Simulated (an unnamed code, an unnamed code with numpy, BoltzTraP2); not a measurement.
# What limits the mobility in TlAgF2 (invented, alpha-NaFeO2 type)

Wanted: Fröhlich constants, polaron energies and a first estimate of mobilities in TlAgF2 (invented, alpha-NaFeO2 type). The cell was relaxed beforehand at this level; its volume lies 17.4 % under that of the starting entry.

Program: the unnamed code. Level of theory: DFT LDA, scalar-relativistic, plane waves, PAW. Results are calculated unless marked as measured.

### Step 1. The starting structure

It takes space group R-3m (No. 166, trigonal). Conventional cell: a = 3.883 Å, b = 3.883 Å, c = 14.221 Å, α = 90.00°, β = 90.00°, γ = 120.00°. Ag has 6 F at 2.42 Å nearest. Tl has 6 F at 2.68 Å nearest. F has 3 Ag at 2.42 Å nearest. Farther neighbours and most contacts between anions are not listed.

Coordinates:

```cif
data_structure
_symmetry_space_group_name_H-M 'P 1'
_symmetry_Int_Tables_number 1
_cell_length_a 5.2436
_cell_length_b 5.2436
_cell_length_c 5.2436
_cell_angle_alpha 43.462
_cell_angle_beta 43.462
_cell_angle_gamma 43.462
_cell_volume 61.89
loop_
_atom_site_label
_atom_site_type_symbol
_atom_site_fract_x
_atom_site_fract_y
_atom_site_fract_z
_atom_site_occupancy
Ag1 Ag 0.00000 0.00000 0.00000 1
Tl2 Tl 0.50000 0.50000 0.50000 1
F3 F 0.27006 0.27006 0.27006 1
F4 F 0.72994 0.72994 0.72994 1
```

### Step 2. Tighter thresholds

The runs that follow take small differences, which need a base closer to rest than an ordinary relaxation gives.

input.yaml

```yaml
crystal:
  lattice:
    - [1.9414054791, 1.1208709759, 4.7401926331]
    - [-1.9414054791, 1.1208709759, 4.7401926331]
    - [0.0, -2.2417419519, 4.7401926331]
  atoms:
    - { symbol: Ag, position: [1.0, 0.0, 0.0] }
    - { symbol: Tl, position: [0.5, 0.5, 0.5] }
    - { symbol: F, position: [0.2700600053, 0.2700600053, 0.2700600053] }
    - { symbol: F, position: [0.7299399947, 0.7299399947, 0.7299399947] }
kpoints:
  mp_grid: { grid: [9, 9, 9] }
hamiltonian:
  xc: lda
scf:
  occupations: { method: fixed }
output:
  forces: true
  stress: true
  eigenvalues: true
relax:
  adjacent_minimum: "off"
  f_tol: 0.001
  max_steps: 60
  cell: { stress_tol: 0.01 }
```

Run with:

```sh
> dft run input.yaml --threads 2 --pin off --max-ram 5120MiB --backend cpu --events-out ev --progress --plain --runs-dir out
```

Numbers of over 12 decimals in the logs are rounded to 6 here.

The log of the run:

```text
Engine: dft, x86_64-unknown-linux-gnu
Pseudopotentials: kind: paw
Pseudopotential: Ag, paw, valence charge 19, recommended cutoff 420 eV (normal), Ag.paw
Pseudopotential: Tl, paw, valence charge 13, recommended cutoff 420 eV (normal), Tl.paw
Pseudopotential: F, paw, valence charge 7, recommended cutoff 420 eV (normal), F.paw
Functional definition: SPW92
  exchange = slater_x
  correlation = pw_c
[...]
cell:  # Å, volume = 61.8660 Å³
    - [1.942207, 1.121334, 4.734460]
    - [-1.942207, 1.121334, 4.734460]
    - [0, -2.242667, 4.734460]
  atoms:
    - { symbol: Ag, position: [1.0, 1.1102230246251565e-16, 5.551115123125783e-17] }
    - { symbol: Tl, position: [0.5, 0.5, 0.500000] }
    - { symbol: F, position: [0.270087, 0.270087, 0.270087] }
    - { symbol: F, position: [0.729913, 0.729913, 0.729913] }
[key lines of the parts left out:]
SCF converged after 5 iterations
Free energy (F): -20191.522833 eV
Fermi energy:    8.984884 eV
P = ⅓ Tr σ = 0.0025 GPa (0.025 kbar)
```

Elapsed: 21 s, on 2 threads of AMD EPYC 7R43, shared host; peak memory 0.48 GiB; 41 s of CPU time.

Relaxation path:

| step | energy less that of the first step (eV) | largest force component (eV/Å) | pressure (GPa) | volume (Å³) |
| --- | --- | --- | --- | --- |
| 1 | 0.0000 | 0.0003 | 0.00 | 61.89 |
| 2 | 0.0000 | 0.0002 | 0.00 | 61.88 |
| 3 | -0.0001 | 0.0008 | -0.01 | 61.88 |
| 4 | -0.0001 | 0.0001 | 0.01 | 61.87 |
| 5* | 0.0000 | 0.0001 | 0.00 | 61.87 |

Relaxation steps marked * repeat the geometry before them on a plane-wave basis chosen anew for their cell, so energy and pressure can jump there.

Forces are held to the 12 operations that the run works with; a distortion that breaks them can't arise in this run.

| conventional cell, symmetrised | before | after | change |
| --- | --- | --- | --- |
| a (Å) | 3.883 | 3.884 | +0.0 % |
| b (Å) | 3.883 | 3.884 | +0.0 % |
| c (Å) | 14.221 | 14.203 | -0.1 % |
| volume (Å³/atom) | 15.47 | 15.47 | -0.0 % |

The relaxed structure:

```xyz
4
Lattice="1.9422 1.1213 4.7345 -1.9422 1.1213 4.7345 0.0000 -2.2427 4.7345" Properties=species:S:1:pos:R:3 pbc="T T T"
Ag    1.9422    1.1213    4.7345
Tl    0.0000    0.0000    7.1017
F     0.0000    0.0000    3.8361
F     0.0000    0.0000   10.3672
```

Numbers from this step:

```
free energy                         : -20191.5228 eV
pressure                            : 0.002494 GPa
energy per atom                     : -5047.8807 eV
volume per atom                     : 15.47 Å³
VBM k                               : 0.3333, 0.3333, -0.4444
CBM k                               : 0.4444, 0.4444, 0.4444
gap on the ground-state mesh        : 1.068 eV
direct gap on the ground-state mesh : 1.256 eV
```

### Step 3. Effective masses

The curvature is taken from levels at small steps around each extremum, in 13 directions and at two step lengths.

input.yaml

```yaml
crystal:
  lattice:
    - [1.9422069662, 1.1213337148, 4.7344603617]
    - [-1.9422069662, 1.1213337148, 4.7344603617]
    - [0.0, -2.2426674296, 4.7344603617]
  atoms:
    - { symbol: Ag, position: [1.0, 0.0, 0.0] }
    - { symbol: Tl, position: [0.5, 0.5, 0.5] }
    - { symbol: F, position: [0.2700866875, 0.2700866875, 0.2700866875] }
    - { symbol: F, position: [0.7299133125, 0.7299133125, 0.7299133125] }
kpoints:
  mp_grid: { grid: [9, 9, 9] }
hamiltonian:
  xc: lda
scf:
  occupations: { method: gaussian, width: 0.01 }
  n_extra_bands: 10
output:
  eigenvalues: true
  eigenstates:
    kpoints:
      - [-0.5, -0.5, -0.5]
      - [-0.497527105, -0.502472895, -0.5]
      - [-0.498572274, -0.498572274, -0.502855453]
      - [-0.493971898, -0.493971898, -0.493971898]
      - [-0.497241844, -0.500739046, -0.50201911]
      - [-0.499260954, -0.502758156, -0.49798089]
      - [-0.493988887, -0.497486089, -0.495737488]
      - [-0.502513911, -0.506011113, -0.504262512]
      [... 151 more points cut here ...]
checkpoint:
  read: start.run
  write: ck
  compress: false
  write_wavefunctions: false
  write_every: 100000
```

The log of the run:

```text
[...]
Crystal: 4 atoms, lattice volume = 61.866 Å³
Basis set: ecut = 420 eV, 1233 PW (Γ)
Bands: 33, of which v1, the nominal top of the filled ones, is band 23 counted from 1 (22 counted from 0)
Symmetry: 12 space group operations
[...]
k-points: 85 of 729
[...]
--- Band table (eV; the first three rows and the last of 85) ---
  k-point 0: bands = [... 19 lower, 7.1042, 7.6862, 8.8606, 8.8606, 12.2799, 14.8097, 16.3296, 16.3296, ... 6 higher]
  k-point 1: bands = [... 19 lower, 7.1690, 7.6528, 8.6877, 8.8063, 12.5195, 14.1793, 16.3775, 16.5590, ... 6 higher]
  k-point 2: bands = [... 19 lower, 7.2727, 7.5791, 8.5456, 8.6860, 12.6994, 13.6346, 16.4396, 16.7367, ... 6 higher]
  k-point 84: bands = [... 19 lower, 7.2968, 7.6976, 8.7697, 8.8962, 10.3159, 16.2535, 17.4643, 18.7632, ... 6 higher]
[key lines of the parts left out:]
SCF converged after 6 iterations
Free energy (F): -20191.522833 eV
Fermi energy:    9.519180 eV
```

The job ended after 8.8 s (2 threads; peak memory 0.48 GiB; 17 s of CPU time).

Numbers from this step:

| Quantity | Value |
| --- | --- |
| gap | 0.994 eV |
| least direct gap at the extrema | 1.185 eV |

Principal masses from central differences at 0.008 and 0.03 1/Å; none where several bands meet, where no mass tensor could be fitted or where the gap at the point is too small for a parabola. Band extrema:

| band | point | k1 | k2 | k3 | valleys in the zone | degeneracy | E - E_VBM (eV) | direct gap there (eV) | m1 (m_e) | m2 (m_e) | m3 (m_e) | DOS mass of one valley (m_e) | conductivity mass (m_e) | non-parabolicity (1/eV) |
| --- | --- | --- | --- | --- | --- | --- | --- | --- | --- | --- | --- | --- | --- | --- |
| conduction | T | -0.5 | -0.5 | -0.5 | 1 | 1 | 0.994 | 1.185 | 0.276 | 0.481 | 0.481 | 0.4 | 0.385 | - |
| valence | (0.35,0.35,0.57) | 0.3469 | 0.3469 | -0.4297 | 6 | 1 | 0 | 2.296 | 0.682 | 1.66 | 3.02 | 1.51 | 1.25 | - |
| valence | Γ-S_0 0.68 | 0 | 0.24 | -0.24 | 6 | 1 | -0.0167 | 3.24 | 0.925 | 0.992 | 3.32 | 1.45 | 1.25 | - |

The refined gap is 0.994 eV, 74 meV under the value on the ground-state mesh, which misses an extremum. Spin–orbit coupling is left out, and with these heavy atoms it can move the edges and change the masses.

### Step 4. Deformation potentials

Levels of different cells share no zero. Differences between bands need none; single edges are taken against the potential at the nuclei and a deep semicore band.

This step: DFT LDA, scalar-relativistic, plane waves, PAW (unnamed code with numpy post-processing).

This step gave:

| Item | Value |
| --- | --- |
| modulus for uniform scaling (Voigt) | 78.8 GPa |
| conduction volume potential | -1.76 eV, from the deepest semicore band |
| valence volume potential | -2.604 eV, from the deepest semicore band |
| longitudinal constants | 101, 101, 51.8 GPa, along x, y and z of the run's Cartesian frame, ions relaxed |
| effective acoustic potentials | 3.08, 3.18 eV, electrons and holes, as the scattering model takes them: the volume part, with a shear part where a uniaxial potential or b and d were obtained; below cubic symmetry the r.m.s. over the strain directions that were run, each counted once |
| bulk modulus | 44.4 GPa |
| volume deformation potential of the gap | 0.844 eV, dE_gap/dlnV |
| pressure coefficient of the gap | 67 meV/GPa |

Central differences at +-0.005; hydro per unit volume strain; mean over a degenerate set; potential at the nuclei: smooth potential under a Gaussian of 0.2 Å, mean over atoms; neither reference gives absolute potentials. Deformation, by row:

| strain | band | point | kx (Å⁻¹) | ky (Å⁻¹) | kz (Å⁻¹) | dE/d(strain), from the electrostatic potential at the nuclei (eV) | the same from the deepest semicore band (eV) | lowest branch less the mean (eV) | highest branch less the mean (eV) |
| --- | --- | --- | --- | --- | --- | --- | --- | --- | --- |
| hydro | conduction | T | 0 | 0 | -0.664 | -2.638 | -1.76 | - | - |
| hydro | valence | (0.35,0.35,0.57) | 0 | 0.417 | -0.559 | -3.482 | -2.604 | - | - |
| xx | conduction | T | 0 | 0 | -0.664 | -2.566 | -0.524 | - | - |
| xx | valence | (0.35,0.35,0.57) | 0 | 0.417 | -0.559 | -1.168 | 0.874 | - | - |
| xx | valence | (0.35,0.35,0.57) | 0.361 | -0.209 | -0.559 | -5.974 | -3.932 | - | - |
| zz | conduction | T | 0 | 0 | -0.664 | -3.007 | -4.328 | - | - |
| zz | valence | (0.35,0.35,0.57) | 0 | 0.417 | -0.559 | -1.788 | -3.11 | - | - |

One per cent more volume, by uniform scaling, moves the gap of 0.99 eV by +8 meV.

### Step 5. Zone-centre phonons and dielectric response

Polar scattering is set by the two dielectric constants and the longitudinal optical modes, which linear response at the zone centre gives.

This step: DFT LDA, scalar-relativistic, plane waves, PAW (unnamed code).

input.yaml, the sections that differ from step 3:

```yaml
scf:
  occupations: { method: fixed }
output:
  eigenvalues: true
phonons:
  method: dfpt
  dielectric: true
  rigid_motions: translations
# crystal, kpoints, hamiltonian: as in step 3
# checkpoint: removed
```

The log of the run:

```text
[...]
Crystal: 4 atoms, lattice volume = 61.866 Å³
Basis set: ecut = 420 eV, 1233 PW (Γ), exchange–correlation on 72×72×72 points (8 copies of the dense FFT grid, shifted against one another)
Bands: 28, of which v1, the nominal top of the filled ones, is band 23 counted from 1 (22 counted from 0)
Symmetry: 12 space group operations
k-points: 205 of 729 (irreducible under 2 space group operations, time reversal used)
[...]
optical modes at Γ + LO–TO along q̂ = [1.0000, 0.0000, 0.0000]:
      ω (cm⁻¹)  modes    IR ((D/Å)²/amu)
[...]
optical modes at Γ + LO–TO along q̂ = [0.0000, 1.0000, 0.0000]:
      ω (cm⁻¹)  modes    IR ((D/Å)²/amu)
[...]
optical modes at Γ + LO–TO along q̂ = [0.0000, 0.0000, 1.0000]:
      ω (cm⁻¹)  modes    IR ((D/Å)²/amu)
[...]
168.34      2             0.0000
        174.23      2            16.4071
        205.25      1             6.3036
        227.45      1             0.0000
[key lines of the parts left out:]
SCF converged after 9 iterations
Free energy (F): -20191.522834 eV
Fermi energy:    8.984883 eV
```

It took 4.7 min on 2 threads; peak memory 1.6 GiB; 9.1 min of CPU time.

This step gave:

* point group: -3m

ε∞:

```
5.56 0.00 0.00
0.00 5.56 0.00
0.00 0.00 5.88
```

ε₀ (ions relaxed, fixed cell):

```
22.10  0.00  0.00
 0.00 22.10  0.00
 0.00  0.00 57.12
```

Born charge (rows field, columns displacement) (e), principal values of the symmetric part by kind of site:

| atom | atoms with these values | low | middle | high | mean |
| --- | --- | --- | --- | --- | --- |
| Ag1 | 1 | 0.98 | 1.61 | 1.61 | 1.40 |
| Tl2 | 1 | 1.99 | 1.99 | 2.06 | 2.01 |
| F3 | 2 | -1.80 | -1.80 | -1.52 | -1.70 |

In full for F3:

```
-1.80  0.00  0.00
 0.00 -1.80  0.00
 0.00  0.00 -1.52
```

Transverse modes. Lines of the infrared spectrum (strongest = 100):

| position (cm⁻¹) | label | IR intensity ((D/A)^2/amu), degenerate modes summed, relative |
| --- | --- | --- |
| 54 | Eu | 7.6 |
| 57 | A2u | 22 |
| 84 | A2u | 17 |
| 168 | Eg | 0.0 |
| 174 | Eu | 100 |
| 228 | A1g | 0.0 |

No LO-TO term; unit eigenvectors of the mass-weighted matrix. The modes at Γ (shares of kinetic energy by element, %):

| mode | frequency (cm⁻¹) | symmetry | Ag % | Tl % | F % |
| --- | --- | --- | --- | --- | --- |
| 1 | 0.0 | - | 31 | 58 | 11 |
| 2 | 0.0 | - | 31 | 58 | 11 |
| 3 | 0.0 | - | 31 | 58 | 11 |
| 4 | 54.4 | Eu | 49 | 41 | 10 |
| 5 | 54.4 | Eu | 49 | 41 | 10 |
| 6 | 56.8 | A2u | 45 | 3 | 51 |
| 7 | 84.5 | A2u | 24 | 38 | 38 |
| 8 | 168.3 | Eg | 0 | 0 | 100 |
| 9 | 168.3 | Eg | 0 | 0 | 100 |
| 10 | 174.2 | Eu | 20 | 0 | 79 |
| 11 | 174.2 | Eu | 20 | 0 | 79 |
| 12 | 227.5 | A1g | 0 | 0 | 100 |

Displacements in mode 4 (54.4 cm⁻¹), the largest set to 1:
```
Ag1 -0.02  1.00  0.00
Tl2  0.01 -0.67  0.00
F3  -0.01  0.76  0.00
F4  -0.01  0.76  0.00
```

Displacements in mode 9 (168.3 cm⁻¹), the largest set to 1:
```
Ag1  0.00  0.00  0.00
Tl2  0.00  0.00  0.00
F3   1.00  0.64  0.00
F4  -1.00 -0.64  0.00
```

The ions raise the dielectric constant from 5.66 to 33.8, as means over the axes. At Γ itself the modes leave out the LO-TO term; with it the longitudinal polar modes lie above their transverse partners.

### Step 6. Models fed with these numbers

The masses and dielectric data now enter closed formulas: Feynman's polaron for polar coupling, and, with the potentials and the stiffness, relaxation times for acoustic, polar and impurity scattering.

This step: DFT LDA, scalar-relativistic, plane waves, PAW (unnamed code with numpy post-processing).

Numbers from this step:

- electron hydrogenic level: 4.6 meV, effective-mass donor or acceptor, conductivity mass and static constant
- electron bohr radius: 46.4 Å
- hole hydrogenic level: 14.9 meV, effective-mass donor or acceptor, conductivity mass and static constant
- hole bohr radius: 14.3 Å
- Wannier exciton binding: 125, 3.51 meV, with eps_inf and with eps_static

Parabolic valleys; elastic rates added, polar scattering with in-scattering (Rode's ladder). Electrons at 300 K, model:

| n = N_ionised (cm^-3) | mobility (cm²/Vs) | \|S\| (uV/K) | conductivity (S/cm) | power factor (uW/cm K²) |
| --- | --- | --- | --- | --- |
| 1.00e15 | 56.6 | 946 | 0.00906 | 0.00811 |
| 1.00e16 | 56.5 | 747 | 0.0906 | 0.0506 |
| 1.00e17 | 56.2 | 550 | 0.9 | 0.272 |
| 1.00e18 | 54.3 | 356 | 8.7 | 1.1 |
| 1.00e19 | 51.3 | 184 | 82.2 | 2.79 |
| 1.00e20 | 75.1 | 58 | 1200 | 4 |

Isotropic Froehlich model, one effective LO mode; binding, v, w, mass and radius near 0 K, while the mobility takes v and w at 300 K. Polarons, by row:

| carrier | Froehlich alpha | alpha hw (meV) | Feynman binding energy (meV) | v | w | model mass v²/w² (band masses) | radius (Å) | Hellwarth mobility at 300 K (cm²/Vs) |
| --- | --- | --- | --- | --- | --- | --- | --- | --- |
| electron | 1.95 | 60.1 | 62 | 3.19 | 2.68 | 1.42 | 31.4 | 33.7 |
| hole | 3.79 | 117 | 124 | 3.58 | 2.35 | 2.31 | 11 | 3.45 |

300 K, model. Mobility, electron, mobility against carriers:

| carriers (cm^-3) | mobility, electron, mobility (cm²/Vs) |
| --- | --- |
| 1.0e15 | 56.6 |
| 1.0e16 | 56.5 |
| 1.0e17 | 56.2 |
| 1.0e18 | 54.3 |
| 1.0e19 | 51.3 |
| 1.0e20 | 75.1 |

Models at n = N_ionised = 1e16 cm^-3; no intervalley or optical deformation scattering. The electron mobility by temperature; values in cm²/Vs:

| temperature (K) | Hellwarth polaron | acoustic | polar optical | impurity | total |
| --- | --- | --- | --- | --- | --- |
| 100 | 198 | 29000 | 942 | 93800 | 882 |
| 150 | 79.5 | 15800 | 239 | 1.5e5 | 234 |
| 200 | 51.5 | 10300 | 116 | 2.2e5 | 115 |
| 300 | 33.7 | 5590 | 57.2 | 3.6e5 | 56.5 |
| 400 | 27.1 | 3630 | 41.1 | 5.3e5 | 40.6 |
| 500 | 23.6 | 2600 | 34 | 7.0e5 | 33.5 |
| 700 | 19.7 | 1570 | 27.2 | 1.1e6 | 26.6 |

Models at n = N_ionised = 1e16 cm^-3; no intervalley or optical deformation scattering. Table of hole mobility, Hellwarth polaron by temperature:

| temperature (K) | hole mobility, Hellwarth polaron (cm²/Vs) |
| --- | --- |
| 100 | 19 |
| 150 | 7.58 |
| 200 | 4.99 |
| 300 | 3.45 |
| 400 | 2.92 |
| 500 | 2.64 |
| 700 | 2.33 |

Formulas: α = (e²/4πε₀ħ)(1/ε∞ − 1/ε₀)√(m/2ħω) with the density-of-states mass of one valley; Feynman's variational v and w at temperature (Ōsaka), with Hellwarth's mobility on the conductivity mass; acoustic rate ∝ D² kT g(E)/C; Brooks–Herring impurities; elastic rates added at each energy, and the polar term solved with its in-scattering on Rode's ladder of energies E ± ħω; hydrogenic level 13.6 eV · m/ε₀² on the conductivity mass. The relaxation-time rows were computed again from the same inputs, since a first pass had left out the in-scattering and read low.

The models took:

| Property | Result |
| --- | --- |
| masses from | DFT LDA, scalar-relativistic, plane waves, PAW  |
| coupling from | DFT LDA, scalar-relativistic, plane waves, PAW  |
| ε∞ | 5.665  |
| ε static | 33.77  |
| LO energy | 30.75 meV, effective (Hellwarth-Biaggio B) |
| longitudinal modulus | 84.6 GPa |
| potential reference | deepest semicore band  |
| electron DOS mass | 0.4 m_e, one valley and band |
| electron conductivity mass | 0.385 m_e |
| electron valleys or bands | 1  |
| electron deformation potential | 3.08 eV (0.5 at least) |
| hole DOS mass | 1.51 m_e, one valley and band |
| hole conductivity mass | 1.25 m_e |
| hole valleys or bands | 6  |

### Step 7. What came out

| Property | Result |
| --- | --- |
| electron polaron | α = 1.95, binding 62 meV, Hellwarth mobility (polar modes) 33.7 cm²/Vs at 300 K |
| hole polaron | α = 3.79, binding 124 meV, Hellwarth mobility (polar modes) 3.45 cm²/Vs at 300 K |
| electron mobility, model, 300 K, 1e17 cm⁻³ | 56.2 cm²/Vs |
| electron hydrogenic level | 4.6 meV, effective-mass donor or acceptor, conductivity mass and static constant |
| electron bohr radius | 46.4 Å |
| hole hydrogenic level | 14.9 meV, effective-mass donor or acceptor, conductivity mass and static constant |
| hole bohr radius | 14.3 Å |
| Wannier exciton binding | 125, 3.51 meV, with eps_inf and with eps_static |

The relaxation-time mobilities include in-scattering, computed again from the inputs after a first pass without it. Both carriers couple with intermediate strength, and form large polarons of raised mass. No relaxation-time mobility is given for the hole: its polar coupling is too strong for a scattering picture. The continuum model cannot tell whether a carrier traps itself on a few atoms, as holes do in many halides and oxides. Two models stand side by side: the polaron model dresses the carrier and counts polar modes alone, while the relaxation-time model keeps the bare mass and adds acoustic and impurity scattering, so their mobilities need not agree. Hellwarth's formula also reads low where kT is well under the phonon energy, by about 3kT/2ħω. For electrons at 300 K and 1e16 cm⁻³ the polar optical scattering limits the model's mobility. The pressure coefficient in the table follows from the strain along each axis, since pressure strains this cell unevenly. The masses differ strongly by direction, which one averaged mobility hides. These are closed-form models on parabolic, isotropic bands, good for trends. They leave out intervalley, optical deformation and piezoelectric scattering, so where polar coupling is weak the mobilities can be several times too high, for holes up to ten times. Semilocal functionals usually give gaps that are too small, and light masses that are too light along with them. Spin–orbit coupling is left out, which can shift and split bands of the heavier elements. The structure was built on a prototype and is not known to exist; its stability against other structures was not tested. Heavy hole masses rest on level differences of a few meV, which the changing plane-wave count disturbs at this cutoff; they can be off by a quarter. Below cubic symmetry pressure strains the axes unequally, so the pressure coefficient is built from the potentials along the axes and differs from −a/B.

[Launcher and loader lines and one remark on files are left out of these logs.]

[Logs are printed without paths, hosts, clocks, repeated set-up lines and the standing remarks that a program may print on its own settings, such as how far it seeks lower states.]

[Hosts, paths, dates, database ids (printed as entryN), source tags and the programs' standing remarks are cut or masked in the printed files.]
